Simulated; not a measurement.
# SrTiO3 (001), TiO2 faces on Cr(100): work function and capacitance

Wanted: Δφ, ε and EOT of SrTiO3 (001), TiO2 faces on Cr(100).

Program: an electronic-structure code. Level of theory: plane-wave DFT, PBEsol, built-in PAW, in the first sound run; inputs show where later runs differ. Results are calculated unless marked as measured.

**1. Starting point**

The cell holds 10 atoms: 10 Cr. Cell: a = 3.905 Å, b = 3.905 Å, c = 23.957 Å, α = 90.0°, β = 90.0°, γ = 90.0°. Vacuum lies along c.

**2. The bare metal**

The metal alone, strained to the film's lattice, gives the work function from which the change is counted. The dipole correction removes the false field that a one-sided slab makes across the periodic vacuum, so each face gets a flat vacuum level of its own.

Input file input.yaml:

```yaml
crystal:
  lattice:
    - [3.905, 0.0, 0.0]
    - [0.0, 3.905, 0.0]
    - [0.0, 0.0, 23.9573297706]
  atoms:
    - { symbol: Cr, position: [0.0, 0.0, 0.3756679098] }
    - { symbol: Cr, position: [0.5, 0.5, 0.3756679098] }
    - { symbol: Cr, position: [0.0, 0.5, 0.4378339549] }
    - { symbol: Cr, position: [0.5, 0.0, 0.4378339549] }
    - { symbol: Cr, position: [0.0, 0.0, 0.5] }
    - { symbol: Cr, position: [0.5, 0.5, 0.5] }
    - { symbol: Cr, position: [0.0, 0.5, 0.5621660451] }
    - { symbol: Cr, position: [0.5, 0.0, 0.5621660451] }
    - { symbol: Cr, position: [0.0, 0.0, 0.6243320902] }
    - { symbol: Cr, position: [0.5, 0.5, 0.6243320902] }
kpoints:
  mp_grid: { grid: [10, 10, 1] }
hamiltonian:
  xc: pbesol
scf:
  occupations: { method: fermi_dirac, width: 0.1 }
  convergence: { dr2_threshold: 1.0e-09 }
efield:
  axis: 3
  dipole_correction: true
  ramp_position: 0.97
  ramp_width: 0.06
relax:
  f_tol: 0.01
  max_steps: 90
  constraints: [{ sites: [0, 1, 2, 3] }]
output:
  write_potential: true
  write_density: true
  volumetric_format: npy
```

Run with:

```
$ dft run input.yaml --threads 8 --pin off --max-ram 12288MiB --backend cpu --events-out ev --progress --plain --runs-dir out
```

Numbers of over 12 decimals in the logs are rounded to 6 here.

The log of the run:

```text
Engine: dft, aarch64-unknown-linux-gnu
Pseudopotentials: kind: paw
Pseudopotential: Cr, paw, valence charge 14, recommended cutoff 420 eV (normal), Cr.paw
Functional definition: PBEsol
  exchange = pbesol_x
  correlation = pbesol_c
Crystal: 10 atoms, lattice volume = 365.326 Å³
Basis set: ecut = 420 eV, 7201 PW (Γ), exchange–correlation on 54×54×324 points (8 copies of the dense FFT grid, shifted against one another)
Bands: 84, of which v1, the nominal top of the filled ones, is band 70 counted from 1 (69 counted from 0)
Symmetry: 16 space group operations
k-points: 21 of 100
Non-local potential: Cr, projectors of the file, l = 0: 3, l = 1: 2, l = 2: 3, l = 3: 1
PAW form: soft (Blöchl's): semilocal exchange-correlation on the pseudo side does not see the compensation charge
PAW frozen core: Cr, regenerated for the run's functional, and the local potential with it (the file was generated under x = pbe(κ = 0.804, μ = 0.219515), c = pbe(β = 0.066725))
PAW one-centre angular grid: Cr, 590 points (default); XC on 64 Gauss nodes
Initial density: superposition of atomic densities (neutral atoms: chi_scale 0, normalization atom), corrected by the library's trained network
Initial wavefunctions: pseudopotential atomic-orbital guess
Functional: x = pbesol(κ = 0.804, μ = 0.123457), c = pbesol(β = 0.046)
SCF iter   1: F=—  HF=-33483.626948 eV  |F-HF|=—  |Δ(HF+E_count)|=         —  Δρ=1.69e-2  dr2=2.70e0  ethr=1.77e-3  p=0.000 e·Å  D=3.95e-13 V/Å  ΔV_dip=-0.00 eV  dr2_dipole=2.18e-7  V_vac-E_F(+/−)=3.97/3.97 eV  ⟨swp⟩=8.5  Hψ=7402  notcnv=0
efield: sawtooth ramp at fractional position 0.9700 (set: `efield.ramp_position`, or a place that a band, a saddle search or an elastic batch's reference lends), width 0.0600; the density the first Hamiltonian is built on has a dipole p = 0.000 e·Å; the dipole correction subtracts the counter field D = 3.95e-13 V/Å, which shifts the + side's vacuum level by -0.00 eV against the − side's; the planar-averaged density in the ramp window peaks in size at 1.4e-5 e/Å³
preconditioner: auto → LDOS  [metal: Δε(μ)=0.017 eV  Ē_g=2.928 eV  σ=0.100 eV  W_gap=0.04  n_scr=80 (ndim 8)  ℏωp=15.0 eV  f_vac=0.605  D(μ)=16.14/eV (n_scr^D=140)  β→1.0]
SCF iter   2: F=—  HF=-33483.651022 eV  |F-HF|=—  |Δ(HF+E_count)|=   2.41e-2  Δρ=1.95e-2  dr2=1.66e0  ethr=1.77e-3  p=0.000 e·Å  D=6.85e-6 V/Å  ΔV_dip=-0.00 eV  dr2_dipole=4.26e-7  V_vac-E_F(+/−)=4.20/4.20 eV  ⟨swp⟩=2.8  Hψ=2942  notcnv=0
SCF iter   3: F=—  HF=-33483.522156 eV  |F-HF|=—  |Δ(HF+E_count)|=   1.29e-1  Δρ=1.74e-3  dr2=1.14e-2  ethr=1.18e-3  p=0.000 e·Å  D=7.36e-7 V/Å  ΔV_dip=-0.00 eV  dr2_dipole=1.21e-7  V_vac-E_F(+/−)=4.19/4.19 eV  ⟨swp⟩=2.6  Hψ=2744  notcnv=0
SCF iter   4: F=—  HF=-33483.517821 eV  |F-HF|=—  |Δ(HF+E_count)|=   4.33e-3  Δρ=1.46e-3  dr2=9.88e-3  ethr=8.13e-6  p=0.000 e·Å  D=1.70e-6 V/Å  ΔV_dip=-0.00 eV  dr2_dipole=9.13e-9  V_vac-E_F(+/−)=4.23/4.23 eV  ⟨swp⟩=3.2  Hψ=4061  notcnv=0
SCF iter   5: F=—  HF=-33483.516544 eV  |F-HF|=—  |Δ(HF+E_count)|=   1.28e-3  Δρ=5.48e-4  dr2=2.07e-3  ethr=7.06e-6  p=0.000 e·Å  D=2.05e-6 V/Å  ΔV_dip=-0.00 eV  dr2_dipole=2.90e-13  V_vac-E_F(+/−)=4.26/4.26 eV  ⟨swp⟩=2.0  Hψ=2321  notcnv=0
SCF iter   6: F=—  HF=-33483.516611 eV  |F-HF|=—  |Δ(HF+E_count)|=   6.70e-5  Δρ=4.78e-4  dr2=1.04e-3  ethr=1.48e-6  p=0.000 e·Å  D=1.02e-6 V/Å  ΔV_dip=-0.00 eV  dr2_dipole=1.22e-9  V_vac-E_F(+/−)=4.30/4.30 eV  ⟨swp⟩=2.0  Hψ=2343  notcnv=0
SCF iter   7: F=—  HF=-33483.516597 eV  |F-HF|=—  |Δ(HF+E_count)|=   1.43e-5  Δρ=2.60e-4  dr2=3.01e-4  ethr=7.40e-7  p=0.000 e·Å  D=4.48e-7 V/Å  ΔV_dip=-0.00 eV  dr2_dipole=8.68e-11  V_vac-E_F(+/−)=4.31/4.31 eV  ⟨swp⟩=2.0  Hψ=2305  notcnv=0
SCF iter   8: F=—  HF=-33483.516568 eV  |F-HF|=—  |Δ(HF+E_count)|=   2.94e-5  Δρ=4.47e-5  dr2=8.57e-6  ethr=2.15e-7  p=0.000 e·Å  D=1.99e-7 V/Å  ΔV_dip=-0.00 eV  dr2_dipole=8.08e-11  V_vac-E_F(+/−)=4.32/4.32 eV  ⟨swp⟩=2.0  Hψ=2460  notcnv=0
SCF iter   9: F=—  HF=-33483.517311 eV  |F-HF|=—  |Δ(HF+E_count)|=   7.44e-4  Δρ=1.81e-5  dr2=1.49e-6  ethr=6.12e-9  p=0.000 e·Å  D=7.98e-8 V/Å  ΔV_dip=-0.00 eV  dr2_dipole=5.15e-12  V_vac-E_F(+/−)=4.32/4.32 eV  ⟨swp⟩=3.3  Hψ=3837  notcnv=0
SCF iter  10: F=—  HF=-33483.517312 eV  |F-HF|=—  |Δ(HF+E_count)|=   4.22e-7  Δρ=1.50e-5  dr2=1.01e-6  ethr=1.07e-9  p=0.000 e·Å  D=5.40e-8 V/Å  ΔV_dip=-0.00 eV  dr2_dipole=2.08e-13  V_vac-E_F(+/−)=4.32/4.32 eV  ⟨swp⟩=2.2  Hψ=2237  notcnv=0
SCF iter  11: F=—  HF=-33483.517312 eV  |F-HF|=—  |Δ(HF+E_count)|=   5.39e-8  Δρ=1.66e-6  dr2=1.38e-8  ethr=7.24e-10  p=0.000 e·Å  D=3.78e-8 V/Å  ΔV_dip=-0.00 eV  dr2_dipole=4.84e-16  V_vac-E_F(+/−)=4.32/4.32 eV  ⟨swp⟩=2.2  Hψ=2383  notcnv=0
SCF iter  12: F=-33483.517312 eV  HF=-33483.517312 eV  |F-HF|=3.17e-9  |Δ(HF+E_count)|=   1.71e-8  Δρ=4.48e-7  dr2=7.37e-10  ethr=1.00e-12  p=0.000 e·Å  D=2.17e-8 V/Å  ΔV_dip=-0.00 eV  dr2_dipole=7.40e-12  V_vac-E_F(+/−)=4.32/4.32 eV  ⟨swp⟩=7.5  Hψ=13220  notcnv=0
SCF 1 converged in 12 iterations: F = -33483.517312 eV  dr2 = 7.37e-10
  greatest PAW one-centre occupation: 1.000 electrons in one spin orbital (limit 2), on the Cr atom at site 7 (counted from 0), in its partial waves of l = 0
relax step   1: F+E_penalty+E_count = -33483.51731161 eV  Δ(F+E_penalty+E_count) = +0.000e0 eV  max|allowed force component| = 1.490e0 eV/Å  Δτ_max = 0.0000 Å  (12 SCF iters, accepted)
Initial density: handed on by an earlier stage of this run
Initial wavefunctions: those handed on with the density
SCF iter   1: F=—  HF=-33484.499132 eV  |F-HF|=—  |Δ(HF+E_count)|=         —  Δρ=4.54e-2  dr2=3.24e1  ethr=3.10e-3  p=-0.000 e·Å  D=-8.18e-7 V/Å  ΔV_dip=0.00 eV  dr2_dipole=7.43e0  V_vac-E_F(+/−)=4.26/4.26 eV  ⟨swp⟩=4.7  Hψ=4226  notcnv=0
efield: sawtooth ramp at fractional position 0.9700 (set: `efield.ramp_position`, or a place that a band, a saddle search or an elastic batch's reference lends), width 0.0600; the density the first Hamiltonian is built on has a dipole p = -0.000 e·Å; the dipole correction subtracts the counter field D = -8.18e-7 V/Å, which shifts the + side's vacuum level by +0.00 eV against the − side's; the planar-averaged density in the ramp window peaks in size at 1.1e-5 e/Å³
preconditioner: auto → LDOS  [metal: Δε(μ)=0.018 eV  Ē_g=3.093 eV  σ=0.100 eV  W_gap=0.04  n_scr=80 (ndim 8)  ℏωp=15.0 eV  f_vac=0.612  D(μ)=16.74/eV (n_scr^D=148)  β→1.0]
SCF iter   2: F=—  HF=-33484.047324 eV  |F-HF|=—  |Δ(HF+E_count)|=   4.52e-1  Δρ=2.29e-2  dr2=2.70e0  ethr=3.10e-3  p=0.012 e·Å  D=5.83e-3 V/Å  ΔV_dip=-0.14 eV  dr2_dipole=1.01e-1  V_vac-E_F(+/−)=4.25/4.39 eV  ⟨swp⟩=2.3  Hψ=2904  notcnv=0
[...]
relax step   4: F+E_penalty+E_count = -33484.01738536 eV  Δ(F+E_penalty+E_count) = -1.329e-2 eV  max|allowed force component| = 1.245e-1 eV/Å  Δτ_max = 0.0211 Å  (13 SCF iters, accepted)
SCF iter   1: F=—  HF=-33484.020356 eV  |F-HF|=—  |Δ(HF+E_count)|=         —  Δρ=2.63e-3  dr2=7.70e-2  ethr=6.53e-4  p=0.014 e·Å  D=6.99e-3 V/Å  ΔV_dip=-0.17 eV  dr2_dipole=1.31e-2  V_vac-E_F(+/−)=4.21/4.38 eV  ⟨swp⟩=2.6  Hψ=2442  notcnv=0
efield: sawtooth ramp at fractional position 0.9700 (set: `efield.ramp_position`, or a place that a band, a saddle search or an elastic batch's reference lends), width 0.0600; the density the first Hamiltonian is built on has a dipole p = 0.014 e·Å; the dipole correction subtracts the counter field D = 6.99e-3 V/Å, which shifts the + side's vacuum level by -0.17 eV against the − side's; the planar-averaged density in the ramp window peaks in size at 7.9e-6 e/Å³
preconditioner: auto → LDOS  [metal: Δε(μ)=0.009 eV  Ē_g=3.128 eV  σ=0.100 eV  W_gap=0.02  n_scr=80 (ndim 8)  ℏωp=15.0 eV  f_vac=0.618  D(μ)=15.32/eV (n_scr^D=132)  β→1.0]
SCF iter   2: F=—  HF=-33484.019442 eV  |F-HF|=—  |Δ(HF+E_count)|=   9.14e-4  Δρ=1.99e-3  dr2=2.37e-2  ethr=5.50e-5  p=0.015 e·Å  D=7.19e-3 V/Å  ΔV_dip=-0.17 eV  dr2_dipole=7.06e-4  V_vac-E_F(+/−)=4.21/4.38 eV  ⟨swp⟩=1.3  Hψ=2044  notcnv=0
SCF iter   3: F=—  HF=-33484.018740 eV  |F-HF|=—  |Δ(HF+E_count)|=   7.02e-4  Δρ=1.25e-3  dr2=7.50e-3  ethr=1.70e-5  p=0.014 e·Å  D=6.95e-3 V/Å  ΔV_dip=-0.17 eV  dr2_dipole=1.59e-4  V_vac-E_F(+/−)=4.21/4.38 eV  ⟨swp⟩=2.0  Hψ=2282  notcnv=0
SCF iter   4: F=—  HF=-33484.018401 eV  |F-HF|=—  |Δ(HF+E_count)|=   3.39e-4  Δρ=1.35e-4  dr2=8.13e-5  ethr=5.36e-6  p=0.014 e·Å  D=7.06e-3 V/Å  ΔV_dip=-0.17 eV  dr2_dipole=3.08e-6  V_vac-E_F(+/−)=4.21/4.38 eV  ⟨swp⟩=2.2  Hψ=2417  notcnv=0
SCF iter   5: F=—  HF=-33484.018475 eV  |F-HF|=—  |Δ(HF+E_count)|=   7.40e-5  Δρ=6.27e-5  dr2=1.82e-5  ethr=5.81e-8  p=0.014 e·Å  D=7.11e-3 V/Å  ΔV_dip=-0.17 eV  dr2_dipole=1.28e-8  V_vac-E_F(+/−)=4.21/4.38 eV  ⟨swp⟩=3.0  Hψ=3082  notcnv=0
SCF iter   6: F=—  HF=-33484.018481 eV  |F-HF|=—  |Δ(HF+E_count)|=   5.89e-6  Δρ=2.84e-5  dr2=3.97e-6  ethr=1.30e-8  p=0.014 e·Å  D=7.13e-3 V/Å  ΔV_dip=-0.17 eV  dr2_dipole=1.25e-10  V_vac-E_F(+/−)=4.21/4.38 eV  ⟨swp⟩=2.0  Hψ=2309  notcnv=0
SCF iter   7: F=—  HF=-33484.019051 eV  |F-HF|=—  |Δ(HF+E_count)|=   5.70e-4  Δρ=1.16e-5  dr2=7.60e-7  ethr=2.84e-9  p=0.014 e·Å  D=7.17e-3 V/Å  ΔV_dip=-0.17 eV  dr2_dipole=6.10e-9  V_vac-E_F(+/−)=4.21/4.38 eV  ⟨swp⟩=2.1  Hψ=2399  notcnv=0
SCF iter   8: F=—  HF=-33484.019052 eV  |F-HF|=—  |Δ(HF+E_count)|=   1.44e-7  Δρ=2.29e-6  dr2=7.64e-8  ethr=5.43e-10  p=0.015 e·Å  D=7.20e-3 V/Å  ΔV_dip=-0.17 eV  dr2_dipole=4.15e-8  V_vac-E_F(+/−)=4.21/4.38 eV  ⟨swp⟩=2.6  Hψ=2876  notcnv=0
SCF iter   9: F=—  HF=-33484.019052 eV  |F-HF|=—  |Δ(HF+E_count)|=   3.95e-9  Δρ=1.18e-6  dr2=1.50e-8  ethr=5.46e-11  p=0.015 e·Å  D=7.23e-3 V/Å  ΔV_dip=-0.17 eV  dr2_dipole=2.56e-11  V_vac-E_F(+/−)=4.21/4.38 eV  ⟨swp⟩=2.9  Hψ=3118  notcnv=0
SCF iter  10: F=—  HF=-33484.019052 eV  |F-HF|=—  |Δ(HF+E_count)|=   1.88e-8  Δρ=4.82e-7  dr2=1.29e-9  ethr=1.07e-11  p=0.015 e·Å  D=7.24e-3 V/Å  ΔV_dip=-0.17 eV  dr2_dipole=6.21e-14  V_vac-E_F(+/−)=4.21/4.38 eV  ⟨swp⟩=2.7  Hψ=2566  notcnv=0
SCF iter  11: F=-33484.019052 eV  HF=-33484.019052 eV  |F-HF|=3.20e-10  |Δ(HF+E_count)|=   6.74e-9  Δρ=1.71e-7  dr2=2.72e-10  ethr=1.00e-12  p=0.015 e·Å  D=7.24e-3 V/Å  ΔV_dip=-0.17 eV  dr2_dipole=9.67e-11  V_vac-E_F(+/−)=4.21/4.38 eV  ⟨swp⟩=9.5  Hψ=10398  notcnv=0
SCF 5 converged in 11 iterations: F = -33484.019052 eV  dr2 = 2.72e-10
relax step   5: F+E_penalty+E_count = -33484.01905163 eV  Δ(F+E_penalty+E_count) = -1.666e-3 eV  max|allowed force component| = 2.088e-3 eV/Å  Δτ_max = 0.0085 Å  (11 SCF iters, accepted)
NSCF: frozen V_eff on 21 k-points
the band table was solved once a step of the walk had ended and its energy, with any forces and stress, was formed, with the checks that follow a solve (7899 applications of the Hamiltonian). They found nothing against the state; the energy, forces and stress were not computed again (output.eigenvalues in the input reference)
WARN: The output density's exchange-correlation potential varies sharply where the density is thin. Do not read a vacuum level from v_tot or v_xc, or from such a field of the output density. On a cell that repeats whose density bears no net charge and no dipole along the vacuum's axis use v_es (v_loc + v_h of the components); under efield.dipole_correction with no amplitude use v_es + v_field, which holds any externa [...]
SCF converged after 11 iterations
Free energy (F): -33484.019052 eV
Harris-Foulkes:  -33484.019052 eV  (|F-HF|=3.20e-10)
Internal energy: -33483.527865 eV  (E = F + TS)
E sigma→0 (E₀):  -33483.773458 eV
Entropy (-TS):   -0.491187 eV (-49.119 meV/atom)
Fermi energy:    3.278362 eV
Dipole field:    D = 0.007250 V/Å  (p = 0.014636 e·Å, saw-weighted, corrected)
Work function:   Φ+ = 4.2071 eV   Φ− = 4.3808 eV
Levels:          The Fermi level and band energies are counted from a zero that moves with the ramp; work functions are not
--- Per-component energies (eV) ---
  E_band       = -3670.060609
  E_kinetic    = 3440.977495
  E_local      = -244340.246425  (includes V_loc(G=0)·N_el)
  E_nonlocal   = 815.351418
  E_hartree    = 120297.505142
  E_xc         = -1385.917927
  E_vxc        = -1775.550980  (∫ρ·V_xc dr)
  E_paw        = -11680.945776  (= ΣΔE_a)
  E_vpaw       = -2405.723148  (= ΣTr[D̂ρ^β])
  E_aug_tail   = 0.003916  (compensation charges beyond the density's cutoff)
  E_efield     = 0.000053  (sawtooth field / dipole correction)
  E_vefield    = 0.118053  (∫n·V_field dr)
  E_ewald      = 99368.144243
  E_core_change = 1.599995  (= ΣΔE_core)
  E_smearing   = -0.491187  (= −TS)
  E_closure    = -0.000000  (closes the sum)
  Σ components = -33484.019052   (vs F -33484.019052, Δ=0.00e0)
--- Forces (eV/Å), atoms counted from 1 ---
  atom   1  Cr    -0.00000000     0.00000000     1.02461736
  atom   2  Cr    -0.00000000     0.00000000     1.02461736
  atom   3  Cr    -0.00000000     0.00000000    -1.02709541
  atom   4  Cr    -0.00000000     0.00000000    -1.02709541
  atom   5  Cr    -0.00000000     0.00000000    -0.00121287
  atom   6  Cr     0.00000000    -0.00000000    -0.00121287
  atom   7  Cr     0.00000000    -0.00000000     0.00159585
  atom   8  Cr     0.00000000     0.00000000     0.00159585
  atom   9  Cr    -0.00000000    -0.00000000     0.00208828
  atom  10  Cr    -0.00000000    -0.00000000     0.00208828
  max |Σ_I F_I| component: 1.36e-5 eV/Å
--- Band table (eV; the first three rows and the last of 21) ---
  k-point 0: bands = [... 66 lower, 2.9942, 3.0212, 3.0984, 3.3331, 3.3559, 3.3559, 4.1292, 4.3814, ... 10 higher]
  k-point 1: bands = [... 66 lower, 2.9054, 3.0212, 3.0719, 3.2479, 3.5007, 3.7055, 4.0752, 4.1197, ... 10 higher]
  k-point 2: bands = [... 66 lower, 2.7991, 3.0376, 3.0464, 3.4059, 3.7829, 3.8652, 3.9486, 3.9897, ... 10 higher]
  k-point 20: bands = [... 66 lower, 2.8530, 2.8530, 3.2750, 3.2750, 3.4547, 3.4547, 3.7541, 3.7541, ... 10 higher]
--- Relaxed structure (5 steps of the walk, 5 accepted, 0 SCFs on fresh bases) ---
  F+E_penalty+E_count = -33484.01905163 eV   max|allowed force component| = 2.088e-3 eV/Å
  atoms:
    - { symbol: Cr, position: [0.0, 0.0, 0.375668] }
    - { symbol: Cr, position: [0.500000, 0.500000, 0.375668] }
    - { symbol: Cr, position: [0.0, 0.500000, 0.437834] }
    - { symbol: Cr, position: [0.500000, 0.0, 0.437834] }
    - { symbol: Cr, position: [0, 0, 0.494994] }
    - { symbol: Cr, position: [0.500000, 0.500000, 0.494994] }
    - { symbol: Cr, position: [0, 0.500000, 0.557133] }
    - { symbol: Cr, position: [0.500000, 0, 0.557133] }
    - { symbol: Cr, position: [0, 0, 0.610118] }
    - { symbol: Cr, position: [0.500000, 0.500000, 0.610118] }
```

Elapsed: 48 s, on 8 threads of Arm Neoverse V2, shared host; peak memory 1.6 GiB; 6.2 min of CPU time.

This run has no spin polarisation, although Cr can carry a moment.

Relaxation path:

```tsv
step	energy less that of the first step (eV)	largest force component (eV/Å)
1	0.0000	1.4904
2	-0.3693	0.8006
3	-0.4868	0.3584
4	-0.5001	0.1245
5	-0.5017	0.0021
```

The run keeps the 16 symmetry operations that it works with, so distortions that break them were not tested.

The atoms that moved most (Å):

```tsv
atom	dx	dy	dz	length
Cr10	0.000	0.000	-0.341	0.341
Cr9	0.000	0.000	-0.341	0.341
Cr7	0.000	0.000	-0.121	0.121
Cr8	0.000	0.000	-0.121	0.121
Cr5	0.000	0.000	-0.120	0.120
Cr6	0.000	0.000	-0.120	0.120
```

This step gave:

| Item | Value |
| --- | --- |
| energy at zero smearing | -33483.7735 eV |
| work function, upper face | 4.207 eV |
| work function, lower face | 4.381 eV |
| dipole along the normal | 0.01464 e·Å |
| step between the vacuum levels | -0.1737 eV |

Running mean over 1.489 and then 3.905 Å of the planar mean; the ramp of the sawtooth is left out. Table of electron's electrostatic potential energy less the Fermi level by z:

```tsv
z (Å)	electron's electrostatic potential energy less the Fermi level (eV)
3	4.38
4	4.37
5	4.31
6	3.73
7	1.17
8	-2.53
9	-6.36
10	-9.70
11	-10.8
12	-11.2
13	-11.1
14	-9.05
15	-5.54
16	-1.48
17	2.28
18	3.94
19	4.18
20	4.20
```

The relaxation took 5 steps and lowered the energy by 0.50 eV; the largest force on the free atoms ends at 0.0021 eV/Å.

The work function of the upper face is 4.21 eV.

[end of part 1 of 5]

[Logs are printed without paths, hosts, clocks, repeated set-up lines and the standing remarks that a program may print on its own settings, such as how far it seeks lower states.]

[Hosts, paths, dates, database ids (printed as entryN), source tags and the programs' standing remarks are cut or masked in the printed files.]

[Maps of the electrostatic potential energy from the program leave out the sawtooth potential of an applied field or a dipole correction, so their vacuum need not be flat; planar profiles and work functions include it.]
